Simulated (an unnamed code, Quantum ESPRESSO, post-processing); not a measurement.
# 1T-CaF2, layer by layer, part 2 of 2

What does each added layer of 1T-CaF2 bring in screening, and what does it do to the gap?

Quantum ESPRESSO 7.5; plane-wave DFT, LDA, GBRV ultrasoft pseudopotentials; geometry by the unnamed code with PAW datasets.

So far. Step 6 (Potential by pp.x, 1 layer): The slope in the vacuum is 0.100 eV/Å for an applied 0.10 V/Å, as it should be. Step 13 (Electrostatic potential, 2 layers): The slope in the vacuum is 0.100 eV/Å for an applied 0.10 V/Å, as it should be.

## (14) Bands along a path, 2 layers: no field

Input file n2.f0.bands.in:

```
&control
  prefix = 'n2.f0.bands'
  outdir = './out'
  pseudo_dir = './pseudo'
  calculation = 'bands'
  tefield = .true.
  dipfield = .true.
/
&system
  ibrav = 0
  nat = 6
  ntyp = 2
  ecutwfc = 40
  ecutrho = 200
  occupations = 'smearing'
  smearing = 'fd'
  degauss = 0.004
  edir = 3
  emaxpos = 0.97
  eopreg = 0.04
  eamp = 0.0
  nbnd = 28
/
&electrons
  conv_thr = 1e-07
  mixing_beta = 0.4
  electron_maxstep = 120
  mixing_mode = 'local-TF'
/
ATOMIC_SPECIES
  F   18.9984  f_lda_v1.4.uspp.F.UPF
  Ca  40.0780  ca_lda_v1.uspp.F.UPF
CELL_PARAMETERS angstrom
  3.58779672837515 -0.00000000000000 -0.00000000000000
  -1.79389836418757 3.10712311038757 -0.00000000000000
  -0.00000000000000 -0.00000000000000 23.97589045900000
ATOMIC_POSITIONS crystal
  F   0.666666666667 0.333333333333 0.368852350869
  Ca  -0.000000000000 -0.000000000000 0.409121442850
  F   0.333333333333 0.666666666667 0.449297052074
  F   0.666666666667 0.333333333333 0.550702977985
  Ca  0.000000000000 0.000000000000 0.590878532500
  F   0.333333333333 0.666666666667 0.631147643720
K_POINTS crystal_b
4
  0.0000000000 0.0000000000 0.0000000000 12
  0.5000000000 0.0000000000 0.0000000000 12
  0.3333333333 0.3333333333 0.0000000000 12
  0.0000000000 0.0000000000 0.0000000000 1
```

On the command line:

```sh
$ cp -r out/n2.f0.save out/n2.f0.bands.save
$ cp out/n2.f0.xml out/n2.f0.bands.xml
$ OMP_NUM_THREADS=1 mpirun -n 4 pw.x -nk 4 -in n2.f0.bands.in > n2.f0.bands.out
```

Read from the output:

- dipole along the normal: 0 e·Å
- valence top, on the run's zero: -5.501 eV
- conduction bottom, on the run's zero: 1.201 eV
- gap by band count: 6.702 eV

Band numbers count within the set of bands kept for display. The electronic bands at the labelled points (eV, zero at the highest filled level of the SCF mesh; v1 is the highest filled band, c1 the lowest empty one):

| point | v4 | v3 | v2 | v1 | c1 |
| --- | --- | --- | --- | --- | --- |
| Γ | -0.28 | -0.23 | -0.23 | -0.05 | 6.70 |
| halfway | -0.41 | -0.38 | -0.12 | -0.02 | 7.75 |
| M | -0.40 | -0.39 | -0.22 | -0.09 | 8.28 |
| halfway | -0.38 | -0.33 | -0.22 | -0.16 | 8.37 |
| K | -0.43 | -0.31 | -0.27 | -0.27 | 8.39 |
| halfway | -0.45 | -0.39 | -0.07 | -0.04 | 7.96 |
| Γ | -0.28 | -0.23 | -0.23 | -0.05 | 6.70 |

Along this path the valence top lies between K and Γ and the conduction bottom at Γ.

## (15) Polarisability from the dipole between 0 and 0.1 V/A, 2 layers

Read from the output:

* polarisability a cell: 3.714 Å³
* sheet polarisability 4πα/A: 4.187 Å

Change of the potential energy, second field less first against z:

| z (Å) | change of the potential energy, second field less first (eV) |
| --- | --- |
| 0.0 | -0.495 |
| 0.5 | -0.939 |
| 1.0 | -0.889 |
| 1.5 | -0.839 |
| 2.0 | -0.789 |
| 2.5 | -0.739 |
| 3.0 | -0.689 |
| 3.5 | -0.639 |
| 4.0 | -0.589 |
| 4.5 | -0.539 |
| 5.0 | -0.489 |
| 5.5 | -0.439 |
| 6.0 | -0.389 |
| 6.5 | -0.340 |
| 7.0 | -0.290 |
| 7.5 | -0.243 |
| 8.0 | -0.200 |
| 8.5 | -0.168 |
| 9.0 | -0.143 |
| 9.5 | -0.124 |
| 10.0 | -0.107 |
| 10.5 | -0.0886 |
| 11.0 | -0.0649 |
| 11.5 | -0.0358 |
| 12.0 | 9.3e-4 |
| 12.5 | 0.0374 |
| 13.0 | 0.0660 |
| 13.5 | 0.0893 |
| 14.0 | 0.108 |
| 14.5 | 0.125 |
| 15.0 | 0.144 |
| 15.5 | 0.170 |
| 16.0 | 0.202 |
| 16.5 | 0.245 |
| 17.0 | 0.293 |
| 17.5 | 0.342 |
| 18.0 | 0.392 |
| 18.5 | 0.442 |
| 19.0 | 0.492 |
| 19.5 | 0.542 |
| 20.0 | 0.592 |
| 20.5 | 0.642 |
| 21.0 | 0.692 |
| 21.5 | 0.742 |
| 22.0 | 0.792 |
| 22.5 | 0.842 |
| 23.0 | 0.892 |
| 23.5 | 0.440 |

## (16) Geometry from the unnamed code, 3 layers

Level of this step: plane-wave DFT, PBE-D3(BJ), unnamed-code PAW (unnamed code).

System of this step: 1T-CaF2, 3 layers, AA stacking. The cell holds 9 atoms: 6 F and 3 Ca. Its edges and angles: a = 3.580 Å, b = 3.580 Å, c = 29.114 Å, α = 90.0°, β = 90.0°, γ = 120.0°. It derives from CaF2. Vacuum lies along c.

Input file input.yaml:

```yaml
crystal:
  lattice:
    - [3.58, 0.0, 0.0]
    - [-1.79, 3.1003709455, 0.0]
    - [0.0, 0.0, 29.1138356885]
  atoms:
    - { symbol: F, position: [0.6666666667, 0.3333333333, 0.2919574078] }
    - { symbol: Ca, position: [0.0, 0.0, 0.3235222152] }
    - { symbol: F, position: [0.3333333333, 0.6666666667, 0.3550870225] }
    - { symbol: F, position: [0.6666666667, 0.3333333333, 0.4684351926] }
    - { symbol: Ca, position: [0.0, 0.0, 0.5] }
    - { symbol: F, position: [0.3333333333, 0.6666666667, 0.5315648074] }
    - { symbol: F, position: [0.6666666667, 0.3333333333, 0.6449129775] }
    - { symbol: Ca, position: [0.0, 0.0, 0.6764777848] }
    - { symbol: F, position: [0.3333333333, 0.6666666667, 0.7080425922] }
kpoints:
  mp_grid: { grid: [12, 12, 1] }
hamiltonian:
  xc: pbe
  dispersion: d3bj
scf:
  occupations: { method: fermi_dirac, width: 0.05 }
  convergence: { dr2_threshold: 1.0e-08 }
efield:
  axis: 3
  dipole_correction: true
  ramp_position: 0.97
  ramp_width: 0.04
relax:
  f_tol: 0.01
  cell: { fix: [c, alpha, beta] }
output:
  write_potential: true
  write_density: true
  volumetric_format: npy
```

On the command line:

```sh
$ dft run input.yaml --threads 4 --pin off --max-ram 8192MiB --backend cpu --events-out ev --progress --plain --runs-dir out
```

Elapsed: 52 s, on 4 threads; peak memory 0.74 GiB; 3.4 min of CPU time.

Step by step:

```
step  energy less that of the first step (eV)  largest force component (eV/Å)  pressure (GPa)  volume (Å³)
   1                                   0.0000                          0.3292            0.84       323.14
   2                                  -0.0669                          0.0636           -0.03       321.35
   3                                  -0.0915                          0.0596           -0.18       323.50
   4                                  -0.1134                          0.0273           -0.14       324.27
   5                                  -0.1285                          0.0156           -0.06       324.15
   6                                  -0.1300                          0.0086            0.04       324.23
   7                                  -0.1308                          0.0035            0.00       324.33
  8*                                  -0.1323                          0.0035            0.02       324.33
```

Relaxation steps marked * repeat the geometry before them on a plane-wave basis chosen anew for their cell, so energy and pressure can jump there.

Forces are held to the 6 operations that the run works with; a distortion that breaks them can't arise in this run.

```
cell as run  before  after  change
      a (Å)   3.580  3.587  +0.2 %
      b (Å)   3.580  3.587  +0.2 %
```

The atoms that moved most (Å, along periodic axes as changes of fractional coordinates times the final cell, across vacuum about the mean position):

```csv
atom,dx,dy,dz,length
F7,0.000,0.000,-0.832,0.832
F3,0.000,0.000,0.832,0.832
Ca8,0.000,0.000,-0.788,0.788
Ca2,0.000,0.000,0.788,0.788
F9,0.000,0.000,-0.742,0.742
F1,0.000,0.000,0.742,0.742
F6,0.000,0.000,0.043,0.043
F4,0.000,0.000,-0.043,0.043
```

Read from the output:

* free energy: -10319.1590 eV
* Fermi energy: -0.7345 eV
* gap by band count: 6.807 eV
* dipole along the normal: 1.71e-6 e·Å
* vacuum level at the upper face over a Fermi level inside the gap: 5.242 eV
* vacuum level at the lower face over a Fermi level inside the gap: 5.242 eV

## (17) Self-consistent run, 3 layers: no field

Level of this step: plane-wave DFT, LDA, GBRV ultrasoft pseudopotentials (Quantum ESPRESSO 7.5).

Input file n3.f0.in:

```
&control
  prefix = 'n3.f0'
  outdir = './out'
  pseudo_dir = './pseudo'
  calculation = 'scf'
  tprnfor = .true.
  tefield = .true.
  dipfield = .true.
/
&system
  ibrav = 0
  nat = 9
  ntyp = 2
  ecutwfc = 40
  ecutrho = 200
  occupations = 'smearing'
  smearing = 'fd'
  degauss = 0.004
  edir = 3
  emaxpos = 0.97
  eopreg = 0.04
  eamp = 0.0
  nbnd = 40
/
&electrons
  conv_thr = 1e-09
  mixing_beta = 0.4
  electron_maxstep = 120
  mixing_mode = 'plain'
/
ATOMIC_SPECIES
  F   18.9984  f_lda_v1.4.uspp.F.UPF
  Ca  40.0780  ca_lda_v1.uspp.F.UPF
CELL_PARAMETERS angstrom
  3.58657183642591 -0.00000000000000 0.00000000000000
  -1.79328591821295 3.10606232284264 -0.00000000000000
  0.00000000000000 -0.00000000000000 29.11383568850000
ATOMIC_POSITIONS crystal
  F   0.666666666667 0.333333333333 0.317451502144
  Ca  0.000000000000 0.000000000000 0.350598931908
  F   0.333333333333 0.666666666667 0.383657267175
  F   0.666666666667 0.333333333333 0.466956710915
  Ca  0.000000000000 -0.000000000000 0.500000029178
  F   0.333333333333 0.666666666667 0.533043361558
  F   0.666666666667 0.333333333333 0.616342702860
  Ca  0.000000000000 -0.000000000000 0.649401027380
  F   0.333333333333 0.666666666667 0.682548466882
K_POINTS automatic
  12 12 1 0 0 0
```

On the command line:

```sh
$ OMP_NUM_THREADS=1 mpirun -n 4 pw.x -nk 4 -in n3.f0.in > n3.f0.out
```

Numbers from this step:

```
free energy                          : -7042.6719 eV
Fermi energy                         : -0.775 eV
dipole along the normal              : 0 e·Å
valence top, on the run's zero       : -4.600 eV
conduction bottom, on the run's zero : 1.927 eV
gap by band count                    : 6.528 eV
```

## (18) Potential by pp.x, 3 layers

Input file n3.f0.pot.in:

```
&inputpp
  prefix = 'n3.f0'
  outdir = './out'
  filplot = 'n3.f0.pot.dat'
  plot_num = 11
/
```

On the command line:

```sh
$ OMP_NUM_THREADS=1 mpirun -n 4 pp.x -in n3.f0.pot.in > n3.f0.pot.out
```

Numbers from this step:

* slope of the potential above: 1.39e-5 eV/Å
* upper vacuum line continued to the top atoms, over the valence top: 9.106 eV
* slope of the potential below: -6.80e-6 eV/Å
* lower vacuum line continued to the bottom atoms, over the valence top: 9.106 eV
* vacuum level at the upper face over the valence top of the mesh: 9.106 eV
* vacuum level at the lower face over the valence top of the mesh: 9.106 eV

## (19) Ground state, 3 layers: field 0.1 V/Å

n3.f1.in is the input of step 17 with these lines changed:

```diff
@@ -1,3 +1,3 @@
 &control
-  prefix = 'n3.f0'
+  prefix = 'n3.f1'
   outdir = './out'
@@ -21,3 +21,3 @@
   eopreg = 0.04
-  eamp = 0.0
+  eamp = 0.00194469
   nbnd = 40
@@ -29,2 +29,3 @@
   mixing_mode = 'plain'
+  startingpot = 'file'
 /
```

On the command line:

```sh
$ cp -r out/n3.f0.save out/n3.f1.save
$ OMP_NUM_THREADS=1 mpirun -n 4 pw.x -nk 4 -in n3.f1.in > n3.f1.out
```

Read from the output:

```
free energy                          : -7042.6738 eV
Fermi energy                         : -0.9084 eV
dipole along the normal              : 0.03862 e·Å
valence top, on the run's zero       : -4.458 eV
conduction bottom, on the run's zero : 1.894 eV
gap by band count                    : 6.352 eV
```

## (20) Electrostatic potential, 3 layers

Input file n3.f1.pot.in:

```
&inputpp
  prefix = 'n3.f1'
  outdir = './out'
  filplot = 'n3.f1.pot.dat'
  plot_num = 11
/
```

On the command line:

```sh
$ OMP_NUM_THREADS=1 mpirun -n 4 pp.x -in n3.f1.pot.in > n3.f1.pot.out
```

This step gave:

| Quantity | Value |
| --- | --- |
| slope of the potential above | 0.1000 eV/Å |
| upper vacuum line continued to the top atoms, over the valence top | 9.204 eV |
| slope of the potential below | 0.09999 eV/Å |
| lower vacuum line continued to the bottom atoms, over the valence top | 8.768 eV |

The slope in the vacuum is 0.100 eV/Å for an applied 0.10 V/Å, as it should be.

## (21) Band structure, 3 layers: no field

n3.f0.bands.in is the input of step 19 with these lines changed:

```diff
@@ -1,7 +1,6 @@
 &control
-  prefix = 'n3.f1'
+  prefix = 'n3.f0.bands'
   outdir = './out'
   pseudo_dir = './pseudo'
-  calculation = 'scf'
-  tprnfor = .true.
+  calculation = 'bands'
   tefield = .true.
@@ -21,3 +20,3 @@
   eopreg = 0.04
-  eamp = 0.00194469
+  eamp = 0.0
   nbnd = 40
@@ -25,7 +24,6 @@
 &electrons
-  conv_thr = 1e-09
+  conv_thr = 1e-07
   mixing_beta = 0.4
   electron_maxstep = 120
-  mixing_mode = 'plain'
-  startingpot = 'file'
+  mixing_mode = 'local-TF'
 /
@@ -48,3 +46,7 @@
   F   0.333333333333 0.666666666667 0.682548466882
-K_POINTS automatic
-  12 12 1 0 0 0
+K_POINTS crystal_b
+4
+  0.0000000000 0.0000000000 0.0000000000 12
+  0.5000000000 0.0000000000 0.0000000000 12
+  0.3333333333 0.3333333333 0.0000000000 12
+  0.0000000000 0.0000000000 0.0000000000 1
```

On the command line:

```sh
$ cp -r out/n3.f0.save out/n3.f0.bands.save
$ cp out/n3.f0.xml out/n3.f0.bands.xml
$ OMP_NUM_THREADS=1 mpirun -n 4 pw.x -nk 4 -in n3.f0.bands.in > n3.f0.bands.out
```

Numbers from this step:

- dipole along the normal: 0 e·Å
- valence top, on the run's zero: -4.600 eV
- conduction bottom, on the run's zero: 1.927 eV
- gap by band count: 6.527 eV

Band numbers count within the set of bands kept for display. The electronic bands at the labelled points (eV, zero at the highest filled level of the SCF mesh; v1 is the highest filled band, c1 the lowest empty one):

```csv
point,v4,v3,v2,v1,c1
Γ,-0.28,-0.26,-0.26,-0.01,6.53
halfway,-0.41,-0.19,-0.10,-0.04,7.57
M,-0.34,-0.32,-0.19,-0.09,8.12
halfway,-0.32,-0.30,-0.23,-0.17,8.16
K,-0.38,-0.33,-0.28,-0.28,8.17
halfway,-0.38,-0.12,-0.09,-0.08,7.78
Γ,-0.28,-0.26,-0.26,-0.01,6.53
```

Along this path the valence top lies between Γ and M and the conduction bottom at Γ.

## (22) Polarisability from the dipole between 0 and 0.1 V/A, 3 layers

This step gave:

- polarisability a cell: 5.561 Å³
- sheet polarisability 4πα/A: 6.273 Å

Change of the potential energy, second field less first against z:

| z (Å) | change of the potential energy, second field less first (eV) |
| --- | --- |
| 0 | -0.571 |
| 1 | -1.04 |
| 2 | -0.942 |
| 3 | -0.842 |
| 4 | -0.742 |
| 5 | -0.642 |
| 6 | -0.542 |
| 7 | -0.442 |
| 8 | -0.346 |
| 9 | -0.276 |
| 10 | -0.234 |
| 11 | -0.197 |
| 12 | -0.142 |
| 13 | -0.0691 |
| 14 | -0.0199 |
| 15 | 0.0157 |
| 16 | 0.0624 |
| 17 | 0.134 |
| 18 | 0.192 |
| 19 | 0.230 |
| 20 | 0.270 |
| 21 | 0.337 |
| 22 | 0.431 |
| 23 | 0.531 |
| 24 | 0.631 |
| 25 | 0.731 |
| 26 | 0.831 |
| 27 | 0.931 |
| 28 | 1.03 |

## (23) The series side by side

All levels:

```
   level  sheet polarisability (Å)  gap without a field (eV)  vacuum over the valence top of the mesh (eV)
 1 layer                     2.086                     7.054                                         9.162
2 layers                     4.187                     6.702                                          9.15
3 layers                     6.273                     6.527                                         9.106
```

## (24) Worked from the printed numbers

From 2 to 3 layers, over the growth of the distance between the outermost mean planes: (6.273 − 4.187) Å / 4.342 Å = 0.480 = 1 − 1/ε, so ε = 1.9.

## (25) Summary of results

```yaml
4pi_alpha_a_of_1_layer: 2.09 Å
gap_along_the_path_1_layer: 7.05 eV
kohn_sham_ionisation_potential_1_layer: 9.16 eV
4pi_alpha_a_of_2_layers: 4.19 Å
gap_along_the_path_2_layers: 6.70 eV
kohn_sham_ionisation_potential_2_layers: 9.15 eV
4pi_alpha_a_of_3_layers: 6.27 Å
gap_along_the_path_3_layers: 6.53 eV
kohn_sham_ionisation_potential_3_layers: 9.10 eV
```

The sheet polarisability 4πα/A grows as 2.09, 4.19 and 6.27 Å for 1, 2 and 3 layers (LDA, GBRV ultrasoft). The last layer adds 4.34 Å between the outermost mean planes and 2.09 Å of 4πα/A; 1 − 1/ε = 0.480 gives ε = 1.9 along the normal for the stacked crystal at this spacing. The gap runs 7.05, 6.70 and 6.53 eV, falling with each layer as bands that reach between the layers split. The single layer was relaxed under plain PBE (a = 3.607 Å), the stacks with a dispersion correction (a = 3.588 Å for two layers), so the first step mixes stacking with a strain of -0.5 %. The nearest atoms of neighbouring layers lie 3.19 Å apart. On the path the edges lie as follows: between K and Γ to Γ for 2 and between Γ and M to Γ for 3 (valence top to conduction bottom, by number of layers). One stacking was chosen. The ions are clamped in the field. Semilocal gaps are too small and shrink less with thickness than quasiparticle gaps, which also feel the screening by neighbours.

[Logs are printed without paths, hosts, clocks, repeated set-up lines and the standing remarks that a program may print on its own settings, such as how far it seeks lower states.]

[Hosts, paths, dates, database ids (printed as entryN), source tags and the programs' standing remarks are cut or masked in the printed files.]

[Maps of the electrostatic potential energy from the unnamed code leave out the sawtooth potential of an applied field or a dipole correction, so their vacuum need not be flat; planar profiles and work functions include it.]
